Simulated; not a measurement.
# Decaying states in the gap of B2Br3F3

Aim: relax a made-up compound, B2Br3F3, and see how good a tunnel barrier it would be. It is built by putting F for part of the Br in the BBr3 structure of space group P6_3/m, with the volume rescaled by atomic radii. The parent structure comes from the Materials Project.

Program: an electronic-structure code. Level of theory: PBE DFT, plane waves, PAW files, in the first sound run; inputs show where later runs differ. Results are calculated unless marked as measured.

The structure was built from a prototype and need not be the compound's stable phase.

## 1. The structure

It takes space group Pm (No. 6, monoclinic). Conventional cell: a = 5.759 Å, b = 6.164 Å, c = 5.759 Å, α = 90.00°, β = 120.00°, γ = 90.00°. B has 2 F at 1.67 Å and 1 Br at 1.67 Å nearest. Nearest to B lie 1 F at 1.67 Å and 2 Br at 1.67 Å. F has 1 B at 1.67 Å nearest. Br has 1 B at 1.67 Å nearest. Nearest to Br lie 1 B at 1.67 Å. Nearest to F lie 1 B at 1.67 Å. It derives from BBr3. F for part of the Br in the BBr3 structure of space group P6_3/m. Farther neighbours and most contacts between anions are not listed.

Structure file:

```cif
data_structure
_symmetry_space_group_name_H-M 'P 1'
_symmetry_Int_Tables_number 1
_cell_length_a 5.7592
_cell_length_b 5.7592
_cell_length_c 6.1641
_cell_angle_alpha 90.000
_cell_angle_beta 90.000
_cell_angle_gamma 120.000
_cell_volume 177.06
loop_
_atom_site_label
_atom_site_type_symbol
_atom_site_fract_x
_atom_site_fract_y
_atom_site_fract_z
_atom_site_occupancy
B1 B 0.33333 0.66667 0.25000 1
B2 B 0.66667 0.33333 0.75000 1
F3 F 0.05520 0.36736 0.25000 1
Br4 Br 0.68784 0.05520 0.75000 1
Br5 Br 0.36736 0.31216 0.75000 1
F6 F 0.63264 0.68784 0.25000 1
Br7 Br 0.31216 0.94480 0.25000 1
F8 F 0.94480 0.63264 0.75000 1
```

## 2. Cell and atoms at rest

The substituted atoms don't fit the parent's cell, so cell and atoms relax together. A small smearing keeps the run stable in case the gap closes on the way.

File input.yaml:

```yaml
crystal:
  lattice:
    - [5.7591618107, 0.0, 0.0]
    - [-2.8795809054, 4.9875804326, 0.0]
    - [0.0, 0.0, 6.1640899654]
  atoms:
    - { symbol: B, position: [0.3333333333, 0.6666666667, 0.25] }
    - { symbol: B, position: [0.6666666667, 0.3333333333, 0.75] }
    - { symbol: F, position: [0.05520465, 0.36736443, 0.25] }
    - { symbol: Br, position: [0.68784022, 0.05520465, 0.75] }
    - { symbol: Br, position: [0.36736443, 0.31215978, 0.75] }
    - { symbol: F, position: [0.63263557, 0.68784022, 0.25] }
    - { symbol: Br, position: [0.31215978, 0.94479535, 0.25] }
    - { symbol: F, position: [0.94479535, 0.63263557, 0.75] }
kpoints:
  mp_grid: { grid: [4, 4, 4] }
scf:
  occupations: { method: gaussian, width: 0.03 }
hamiltonian:
  xc: pbe
output:
  forces: true
  stress: true
relax:
  f_tol: 0.02
  max_steps: 60
  cell: {}
```

Launch:

```sh
$ dft run input.yaml --threads 2 --pin off --max-ram 4096MiB --backend cpu --events-out ev --progress --plain --runs-dir out
```

Numbers of over 12 decimals in the logs are rounded to 6 here.

Output:

```text
Engine: dft, aarch64-unknown-linux-gnu
Pseudopotentials: kind: paw
Pseudopotential: B, paw, valence charge 3, recommended cutoff 420 eV (normal), B.paw
Pseudopotential: F, paw, valence charge 7, recommended cutoff 420 eV (normal), F.paw
Pseudopotential: Br, paw, valence charge 7, recommended cutoff 420 eV (normal), Br.paw
Functional definition: PBE
  parameter kappa = 0.804
  parameter beta = 0.066725
  exchange = pbe_x(kappa = kappa, mu = beta*pi^2/3)
  correlation = pbe_c(beta = beta)
Crystal: 8 atoms, lattice volume = 177.059 Å³
Basis set: ecut = 420 eV, 3477 PW (Γ), exchange–correlation on 80×80×90 points (8 copies of the dense FFT grid, shifted against one another)
Bands: 32, of which v1, the nominal top of the filled ones, is band 24 counted from 1 (23 counted from 0)
Symmetry: 2 space group operations
Space group: Pm (ITA 6), of the structure as read, at distance tolerance 5.6e-5 Å
k-points: 30 of 64 (time reversal used)
Non-local potential: B, projectors of the file, l = 0: 2, l = 1: 2, l = 2: 1
Non-local potential: F, projectors of the file, l = 0: 2, l = 1: 2, l = 2: 1
Non-local potential: Br, projectors of the file, l = 0: 2, l = 1: 2, l = 2: 2
PAW form: soft (Blöchl's): semilocal exchange-correlation on the pseudo side does not see the compensation charge
PAW one-centre angular grid: B, 110 points (default); XC on 64 Gauss nodes
PAW one-centre angular grid: F, 110 points (default); XC on 64 Gauss nodes
PAW one-centre angular grid: Br, 110 points (default); XC on 64 Gauss nodes
Initial density: superposition of atomic densities (neutral atoms: chi_scale 0, normalization atom), corrected by the library's trained network
Initial wavefunctions: pseudopotential atomic-orbital guess
Functional: x = pbe(κ = 0.804, μ = 0.219515), c = pbe(β = 0.066725)
SCF iter   1: F=—  HF=-11085.396610 eV  |F-HF|=—  |Δ(HF+E_count)|=         —  Δρ=3.67e-3  dr2=2.97e-2  ethr=1.77e-3  ⟨swp⟩=8.9  Hψ=5671  notcnv=0  defer=12
preconditioner: auto → Resta (q_TF=auto, 2.195 Å⁻¹)  ε∞=3.5  [insulator: Δε(μ)=4.060 eV  Ē_g=11.422 eV  σ=0.030 eV  W_gap=1.00  n_scr=28 (ndim 8)  ℏωp=18.1 eV  f_vac=0.104  D(μ)=0.00/eV (n_scr^D=0)  ε∞_Penn≈3.5]
SCF iter   2: F=—  HF=-11085.390282 eV  |F-HF|=—  |Δ(HF+E_count)|=   6.33e-3  Δρ=2.07e-3  dr2=6.87e-3  ethr=6.19e-5  ⟨swp⟩=2.4  Hψ=1858  notcnv=0  defer=104
SCF iter   3: F=—  HF=-11085.389207 eV  |F-HF|=—  |Δ(HF+E_count)|=   1.07e-3  Δρ=1.07e-3  dr2=2.15e-3  ethr=1.43e-5  ⟨swp⟩=2.0  Hψ=1531  notcnv=0  defer=104
SCF iter   4: F=—  HF=-11085.388773 eV  |F-HF|=—  |Δ(HF+E_count)|=   4.34e-4  Δρ=2.69e-4  dr2=1.89e-4  ethr=4.48e-6  ⟨swp⟩=2.5  Hψ=1699  notcnv=0  defer=104
SCF iter   5: F=—  HF=-11085.388750 eV  |F-HF|=—  |Δ(HF+E_count)|=   2.39e-5  Δρ=9.68e-5  dr2=2.21e-5  ethr=3.95e-7  ⟨swp⟩=2.0  Hψ=1377  notcnv=0  defer=104
SCF iter   6: F=—  HF=-11085.388768 eV  |F-HF|=—  |Δ(HF+E_count)|=   1.87e-5  Δρ=9.10e-5  dr2=1.27e-5  ethr=4.61e-8  ⟨swp⟩=2.0  Hψ=1516  notcnv=0  defer=104
SCF iter   7: F=—  HF=-11085.388766 eV  |F-HF|=—  |Δ(HF+E_count)|=   2.67e-6  Δρ=3.24e-5  dr2=1.54e-6  ethr=2.64e-8  ⟨swp⟩=2.0  Hψ=1472  notcnv=0  defer=104
SCF iter   8: F=—  HF=-11085.388765 eV  |F-HF|=—  |Δ(HF+E_count)|=   2.25e-7  Δρ=7.37e-6  dr2=1.56e-7  ethr=3.21e-9  ⟨swp⟩=2.1  Hψ=1462  notcnv=0  defer=104
SCF iter   9: F=-11085.388765 eV  HF=-11085.388765 eV  |F-HF|=2.32e-9  |Δ(HF+E_count)|=   3.18e-8  Δρ=2.51e-6  dr2=1.56e-8  ethr=2.08e-10  ⟨swp⟩=5.0  Hψ=3667  notcnv=0
SCF 1 converged in 9 iterations: F = -11085.388765 eV  dr2 = 1.56e-8
  greatest PAW one-centre occupation: 0.931 electrons in one spin orbital (limit 2), on the F atom at site 5 (counted from 0), in its partial waves of l = 0
relax step   1: F+E_penalty+E_count = -11085.38876536 eV  Δ(F+E_penalty+E_count) = +0.000e0 eV  max|allowed force component| = 8.672e0 eV/Å  Δτ_max = 0.0000 Å  P = +4.751 GPa  Ω = 177.059 Å³  (9 SCF iters, dr2 threshold 1.00e-7 eV, accepted)
Crystal: 8 atoms, lattice volume = 181.672 Å³
Basis set: ecut = 420 eV, 3549 PW (Γ), exchange–correlation on 80×80×90 points (8 copies of the dense FFT grid, shifted against one another)
Initial density: handed on by an earlier stage of this run
Initial wavefunctions: those handed on with the density
iter 1 solved again at ethr=1.29e-3 eV; its pass at ethr=3.10e-3 eV (dr2=6.18e-1 eV) is discarded
SCF iter   1: F=—  HF=-11089.225197 eV  |F-HF|=—  |Δ(HF+E_count)|=         —  Δρ=3.05e-2  dr2=6.31e-1  ethr=1.29e-3  ⟨swp⟩=1.4  Hψ=5579  notcnv=0
preconditioner: auto → Resta (q_TF=auto, 2.185 Å⁻¹)  ε∞=3.2  [insulator: Δε(μ)=4.307 eV  Ē_g=11.944 eV  σ=0.030 eV  W_gap=1.00  n_scr=26 (ndim 8)  ℏωp=17.9 eV  f_vac=0.130  D(μ)=0.00/eV (n_scr^D=0)  ε∞_Penn≈3.2]
SCF iter   2: F=—  HF=-11089.120254 eV  |F-HF|=—  |Δ(HF+E_count)|=   1.05e-1  Δρ=1.41e-2  dr2=9.16e-2  ethr=1.29e-3  ⟨swp⟩=3.0  Hψ=1691  notcnv=0
SCF iter   3: F=—  HF=-11089.120364 eV  |F-HF|=—  |Δ(HF+E_count)|=   1.10e-4  Δρ=4.75e-3  dr2=1.52e-2  ethr=1.91e-4  ⟨swp⟩=2.1  Hψ=1890  notcnv=0  defer=91
SCF iter   4: F=—  HF=-11089.119460 eV  |F-HF|=—  |Δ(HF+E_count)|=   9.05e-4  Δρ=1.21e-3  dr2=2.15e-3  ethr=3.17e-5  ⟨swp⟩=2.0  Hψ=1738  notcnv=0  defer=91
SCF iter   5: F=—  HF=-11089.119391 eV  |F-HF|=—  |Δ(HF+E_count)|=   6.92e-5  Δρ=3.35e-4  dr2=2.57e-4  ethr=4.49e-6  ⟨swp⟩=2.1  Hψ=1374  notcnv=0  defer=91
SCF iter   6: F=—  HF=-11089.119511 eV  |F-HF|=—  |Δ(HF+E_count)|=   1.21e-4  Δρ=1.80e-4  dr2=4.22e-5  ethr=5.35e-7  ⟨swp⟩=2.0  Hψ=1516  notcnv=0  defer=91
SCF iter   7: F=—  HF=-11089.119510 eV  |F-HF|=—  |Δ(HF+E_count)|=   1.69e-6  Δρ=7.88e-5  dr2=7.66e-6  ethr=8.79e-8  ⟨swp⟩=2.0  Hψ=1526  notcnv=0  defer=91
SCF iter   8: F=-11089.119510 eV  HF=-11089.119510 eV  |F-HF|=1.99e-8  |Δ(HF+E_count)|=   5.32e-7  Δρ=1.71e-5  dr2=5.91e-7  ethr=1.67e-9  ⟨swp⟩=4.6  Hψ=3971  notcnv=0
SCF 2 converged in 8 iterations: F = -11089.119510 eV  dr2 = 5.91e-7
relax step   2: F+E_penalty+E_count = -11089.11951019 eV  Δ(F+E_penalty+E_count) = -3.731e0 eV  max|allowed force component| = 5.918e0 eV/Å  Δτ_max = 0.1966 Å  P = +0.737 GPa  Ω = 181.672 Å³  energy of the carried Pulay correction = -7.245e-3 eV  (8 SCF iters, dr2 threshold 8.00e-7 eV, accepted)
Crystal: 8 atoms, lattice volume = 199.288 Å³
Basis set: ecut = 420 eV, 3903 PW (Γ), exchange–correlation on 80×80×90 points (8 copies of the dense FFT grid, shifted against one another)
iter 1 solved again at ethr=4.48e-4 eV; its pass at ethr=3.10e-3 eV (dr2=2.15e-1 eV) is discarded
SCF iter   1: F=—  HF=-11089.959977 eV  |F-HF|=—  |Δ(HF+E_count)|=         —  Δρ=1.85e-2  dr2=2.15e-1  ethr=4.48e-4  ⟨swp⟩=1.9  Hψ=6203  notcnv=0
[...]
relax step  24: F+E_penalty+E_count = -11091.37284766 eV  Δ(F+E_penalty+E_count) = -1.349e-3 eV  max|allowed force component| = 4.028e-2 eV/Å  Δτ_max = 0.0408 Å  P = +0.152 GPa  Ω = 240.882 Å³  energy of the carried Pulay correction = -7.001e-3 eV  (7 SCF iters, dr2 threshold 3.58e-7 eV, accepted)
relax step  25: F+E_penalty+E_count = -11091.35618071 eV  Δ(F+E_penalty+E_count) = +1.667e-2 eV  max|allowed force component| = 3.298e-2 eV/Å  Δτ_max = 0.0968 Å  P = +0.059 GPa  Ω = 255.792 Å³  energy of the carried Pulay correction = -3.286e-2 eV  (8 SCF iters, dr2 threshold 1.15e-7 eV, accepted)
relax step  26: F+E_penalty+E_count = -11091.35353191 eV  Δ(F+E_penalty+E_count) = +2.649e-3 eV  max|allowed force component| = 1.449e-2 eV/Å  Δτ_max = 0.0128 Å  P = +0.002 GPa  Ω = 257.089 Å³  energy of the carried Pulay correction = -3.582e-2 eV  (6 SCF iters, dr2 threshold 6.80e-8 eV, accepted)
relax step  27: F+E_penalty+E_count = -11091.35196856 eV  Δ(F+E_penalty+E_count) = +1.563e-3 eV  max|allowed force component| = 1.777e-2 eV/Å  Δτ_max = 0.0129 Å  P = -0.011 GPa  Ω = 257.789 Å³  energy of the carried Pulay correction = -3.749e-2 eV  (10 SCF iters, accepted)
relax step  28: F+E_penalty+E_count = -11091.35035330 eV  Δ(F+E_penalty+E_count) = +1.615e-3 eV  max|allowed force component| = 1.059e-2 eV/Å  Δτ_max = 0.0164 Å  P = -0.010 GPa  Ω = 258.458 Å³  energy of the carried Pulay correction = -3.919e-2 eV  (10 SCF iters, accepted)
relax step  29: F+E_penalty+E_count = -11091.39387945 eV  Δ(F+E_penalty+E_count) = -4.353e-2 eV  max|allowed force component| = 1.302e-2 eV/Å  Δτ_max = 0.0000 Å  P = +0.051 GPa  Ω = 258.458 Å³  stress off target by 8.83e-2 GPa  SCF on the basis re-selected at this cell (its energy is not comparable with the rows above)  (8 SCF iters)
relax step  30: F+E_penalty+E_count = -11091.38891487 eV  Δ(F+E_penalty+E_count) = +4.965e-3 eV  max|allowed force component| = 2.396e-2 eV/Å  Δτ_max = 0.0353 Å  P = +0.048 GPa  Ω = 264.728 Å³  energy of the carried Pulay correction = -6.806e-3 eV  (8 SCF iters, dr2 threshold 1.95e-8 eV, accepted)
relax step  31: F+E_penalty+E_count = -11091.38460127 eV  Δ(F+E_penalty+E_count) = +4.314e-3 eV  max|allowed force component| = 1.570e-2 eV/Å  Δτ_max = 0.0246 Å  P = +0.004 GPa  Ω = 268.466 Å³  energy of the carried Pulay correction = -1.152e-2 eV  (8 SCF iters, dr2 threshold 3.59e-8 eV, accepted)
relax step  32: F+E_penalty+E_count = -11091.39660011 eV  Δ(F+E_penalty+E_count) = -1.200e-2 eV  max|allowed force component| = 1.519e-2 eV/Å  Δτ_max = 0.0000 Å  P = +0.020 GPa  Ω = 268.466 Å³  stress off target by 5.79e-2 GPa  SCF on the basis re-selected at this cell (its energy is not comparable with the rows above)  (7 SCF iters)
relax step  33: F+E_penalty+E_count = -11091.39418734 eV  Δ(F+E_penalty+E_count) = +2.413e-3 eV  max|allowed force component| = 1.052e-2 eV/Å  Δτ_max = 0.0234 Å  P = +0.012 GPa  Ω = 271.325 Å³  energy of the carried Pulay correction = -2.742e-3 eV  (8 SCF iters, dr2 threshold 8.39e-9 eV, accepted)
iter 1 solved again at ethr=1.31e-6 eV; its pass at ethr=3.10e-3 eV (dr2=6.29e-4 eV) is discarded
SCF iter   1: F=—  HF=-11091.396554 eV  |F-HF|=—  |Δ(HF+E_count)|=         —  Δρ=6.99e-5  dr2=1.43e-6  ethr=1.31e-6  ⟨swp⟩=3.7  Hψ=8112  notcnv=0
eigensolver tolerance schedule: the retry pair's looser diagonalisation over-reported the residual by 439.78 of it (diagonalisation noise at 0.23 of the residual, at the tolerance the schedule requests for it); recorded, not acted on — ethr = c·dr2/N_el stays at c = 1.0e-1
preconditioner: auto → Resta (q_TF=auto, 2.044 Å⁻¹)  ε∞=2.5  [insulator: Δε(μ)=4.742 eV  Ē_g=11.831 eV  σ=0.030 eV  W_gap=1.00  n_scr=36 (ndim 8)  ℏωp=14.6 eV  f_vac=0.348  D(μ)=0.00/eV (n_scr^D=0)  ε∞_Penn≈2.5]
SCF iter   2: F=—  HF=-11091.396892 eV  |F-HF|=—  |Δ(HF+E_count)|=   3.38e-4  Δρ=3.21e-5  dr2=4.15e-7  ethr=2.97e-9  ⟨swp⟩=3.0  Hψ=2324  notcnv=0
SCF iter   3: F=—  HF=-11091.397013 eV  |F-HF|=—  |Δ(HF+E_count)|=   1.21e-4  Δρ=1.48e-5  dr2=5.20e-8  ethr=8.65e-10  ⟨swp⟩=2.0  Hψ=1508  notcnv=0
SCF iter   4: F=—  HF=-11091.397043 eV  |F-HF|=—  |Δ(HF+E_count)|=   3.00e-5  Δρ=7.49e-7  dr2=9.25e-10  ethr=1.08e-10  ⟨swp⟩=2.0  Hψ=1681  notcnv=0
SCF iter   5: F=—  HF=-11091.397043 eV  |F-HF|=—  |Δ(HF+E_count)|=   1.32e-9  Δρ=3.01e-7  dr2=1.56e-10  ethr=1.93e-12  ⟨swp⟩=2.1  Hψ=1588  notcnv=0
SCF iter   6: F=-11091.397043 eV  HF=-11091.397043 eV  |F-HF|=3.82e-11  |Δ(HF+E_count)|=  3.82e-10  Δρ=1.79e-7  dr2=5.53e-11  ethr=1.00e-12  ⟨swp⟩=5.5  Hψ=3798  notcnv=0
SCF 34 converged in 6 iterations: F = -11091.397043 eV  dr2 = 5.53e-11
relax step  34: F+E_penalty+E_count = -11091.39704335 eV  Δ(F+E_penalty+E_count) = -2.856e-3 eV  max|allowed force component| = 1.060e-2 eV/Å  Δτ_max = 0.0000 Å  P = +0.016 GPa  Ω = 271.325 Å³  stress off target by 4.50e-2 GPa  SCF on the basis re-selected at this cell (its energy is not comparable with the rows above)  (6 SCF iters)
basis re-selected at this cell: Δ(F+E_penalty+E_count) = -2.856e-3 eV, ΔP = +0.003 GPa vs the last step (what re-selecting the basis moved, of the pressure what is left beyond the Pulay correction that the steps carried, after the strain that the cell walked since its last selection, with what the two solves' SCF thresholds leave and, on support functions, any second-order correction that the steps lacked; it is no m [...]
SCF converged after 6 iterations
Free energy (F): -11091.397043 eV
Harris-Foulkes:  -11091.397043 eV  (|F-HF|=3.82e-11)
Internal energy: -11091.397043 eV  (E = F + TS)
E sigma→0 (E₀):  -11091.397043 eV
Fermi energy:    -0.055617 eV
--- Per-component energies (eV) ---
  E_band       = -466.125260
  E_kinetic    = 1107.410577
  E_local      = -4235.687367  (includes V_loc(G=0)·N_el)
  E_nonlocal   = 455.275597
  E_hartree    = 1565.219513
  E_xc         = -1090.236976
  E_vxc        = -684.371088  (∫ρ·V_xc dr)
  E_paw        = -7499.429512  (= ΣΔE_a)
  E_vpaw       = -239.198179  (= ΣTr[D̂ρ^β])
  E_aug_tail   = 0.006218  (compensation charges beyond the density's cutoff)
  E_ewald      = -1393.955093
  E_smearing   = -0.000000  (= −TS)
  E_closure    = 0.000000  (closes the sum)
  Σ components = -11091.397043   (vs F -11091.397043, Δ=0.00e0)
--- Forces (eV/Å), atoms counted from 1 ---
  atom   1  B      0.01059783    -0.00170218     0.00000000
  atom   2  B     -0.00597554    -0.00063441     0.00000000
  atom   3  F     -0.00656990    -0.00780655     0.00000000
  atom   4  Br     0.00315552    -0.00539719     0.00000000
  atom   5  Br    -0.00215820     0.00048056     0.00000000
  atom   6  F      0.00066568     0.00496728     0.00000000
  atom   7  Br    -0.00438942     0.00437872     0.00000000
  atom   8  F      0.00467488     0.00571793     0.00000000
  max |Σ_I F_I| component: 4.17e-6 eV/Å
--- Stress (GPa, compression-positive) ---
        0.013076      -0.005692       0.000000
       -0.005679       0.044022       0.000000
        0.000000       0.000000      -0.010175
  P = ⅓ Tr σ = 0.0156 GPa (0.156 kbar)
--- Relaxed structure (29 steps of the walk, 28 accepted, 5 SCFs on fresh bases) ---
  F+E_penalty+E_count = -11091.39704335 eV   max|allowed force component| = 1.060e-2 eV/Å   (the final SCF, on the basis selected at the relaxed cell)
  cell:  # Å, volume = 271.3253 Å³
    - [6.636872, 0.00956655, 0.0]
    - [-3.310151, 6.101351, 0.0]
    - [0.0, 0.0, 6.695167]
  atoms:
    - { symbol: B, position: [0.229163, 0.682274, 0.25] }
    - { symbol: B, position: [0.799600, 0.319361, 0.75] }
    - { symbol: F, position: [0.080173, 0.470320, 0.25] }
    - { symbol: Br, position: [0.768895, 0.031693, 0.75] }
    - { symbol: Br, position: [0.539860, 0.368465, 0.75] }
    - { symbol: F, position: [0.450354, 0.742592, 0.25] }
    - { symbol: Br, position: [0.124291, 0.895021, 0.25] }
    - { symbol: F, position: [1.007664, 0.490274, 0.75] }
```

Run time: 3.3 min. Hardware: 2 threads of Arm Neoverse V2, shared host; peak memory 0.54 GiB; 6.5 min of CPU time.

The steps of the relaxation (22 of 34):

| step | energy less that of the first step (eV) | largest force component (eV/Å) | pressure (GPa) | volume (Å³) |
| --- | --- | --- | --- | --- |
| 1 | 0.0000 | 8.6720 | 4.75 | 177.06 |
| 3 | -4.5369 | 4.9636 | -0.26 | 199.29 |
| 4 | -4.4460 | 8.4985 | 10.36 | 197.67 |
| 6 | -5.7098 | 1.5011 | 1.38 | 209.15 |
| 7 | -5.7722 | 0.1032 | 0.00 | 208.19 |
| 9 | -5.7762 | 0.0611 | 0.00 | 207.28 |
| 10 | -5.7772 | 0.0379 | -0.04 | 207.38 |
| 12 | -5.7797 | 0.0906 | -0.07 | 207.08 |
| 14 | -5.7823 | 0.0445 | 0.03 | 206.31 |
| 15 | -5.7820 | 0.0596 | 0.05 | 206.56 |
| 17* | -5.8911 | 0.0196 | 0.80 | 206.69 |
| 18 | -5.9213 | 0.1039 | 0.46 | 225.16 |
| 20 | -5.9099 | 0.0426 | -0.01 | 234.14 |
| 21 | -5.9091 | 0.0119 | 0.01 | 234.56 |
| 23* | -5.9827 | 0.0097 | 0.26 | 235.07 |
| 25 | -5.9674 | 0.0330 | 0.06 | 255.79 |
| 26 | -5.9648 | 0.0145 | 0.00 | 257.09 |
| 28 | -5.9616 | 0.0106 | -0.01 | 258.46 |
| 29* | -6.0051 | 0.0130 | 0.05 | 258.46 |
| 31 | -5.9958 | 0.0157 | 0.00 | 268.47 |
| 32* | -6.0078 | 0.0152 | 0.02 | 268.47 |
| 34* | -6.0083 | 0.0106 | 0.02 | 271.33 |

Relaxation steps marked * repeat the geometry before them on a plane-wave basis chosen anew for their cell, so energy and pressure can jump there. Other such steps can lie between the rows shown. Relaxation step 4 was tried and not accepted.

Forces are held to the 2 operations that the run works with; a distortion that breaks them can't arise in this run.

| cell as run | before | after | change |
| --- | --- | --- | --- |
| a (Å) | 5.759 | 6.637 | +15.2 % |
| b (Å) | 5.759 | 6.941 | +20.5 % |
| c (Å) | 6.164 | 6.695 | +8.6 % |
| γ (°) | 120.00 | 118.40 | -1.3 % |
| volume (Å³/atom) | 22.13 | 33.92 | +53.2 % |

The atoms that moved most (Å, as changes of fractional coordinates times the final cell):

| atom | dx | dy | dz | length |
| --- | --- | --- | --- | --- |
| F6 | -1.391 | 0.332 | 0.000 | 1.430 |
| F8 | 0.888 | -0.868 | 0.000 | 1.242 |
| Br7 | -1.082 | -0.305 | 0.000 | 1.124 |
| Br5 | 0.958 | 0.345 | 0.000 | 1.019 |
| B2 | 0.929 | -0.084 | 0.000 | 0.932 |
| B1 | -0.743 | 0.094 | 0.000 | 0.749 |
| F3 | -0.175 | 0.628 | 0.000 | 0.652 |
| Br4 | 0.616 | -0.143 | 0.000 | 0.632 |

Numbers from this step:

* free energy: -11091.3970 eV
* Fermi energy: -0.05562 eV
* pressure: 0.01564 GPa

The largest force component on a free atom ends at 0.011 eV/Å.

(Part 1 of 3 ends here.)

[Logs are printed without paths, hosts, clocks, repeated set-up lines and the standing remarks that a program may print on its own settings, such as how far it seeks lower states.]

[Hosts, paths, dates, database ids (printed as entryN), source tags and the programs' standing remarks are cut or masked in the printed files.]
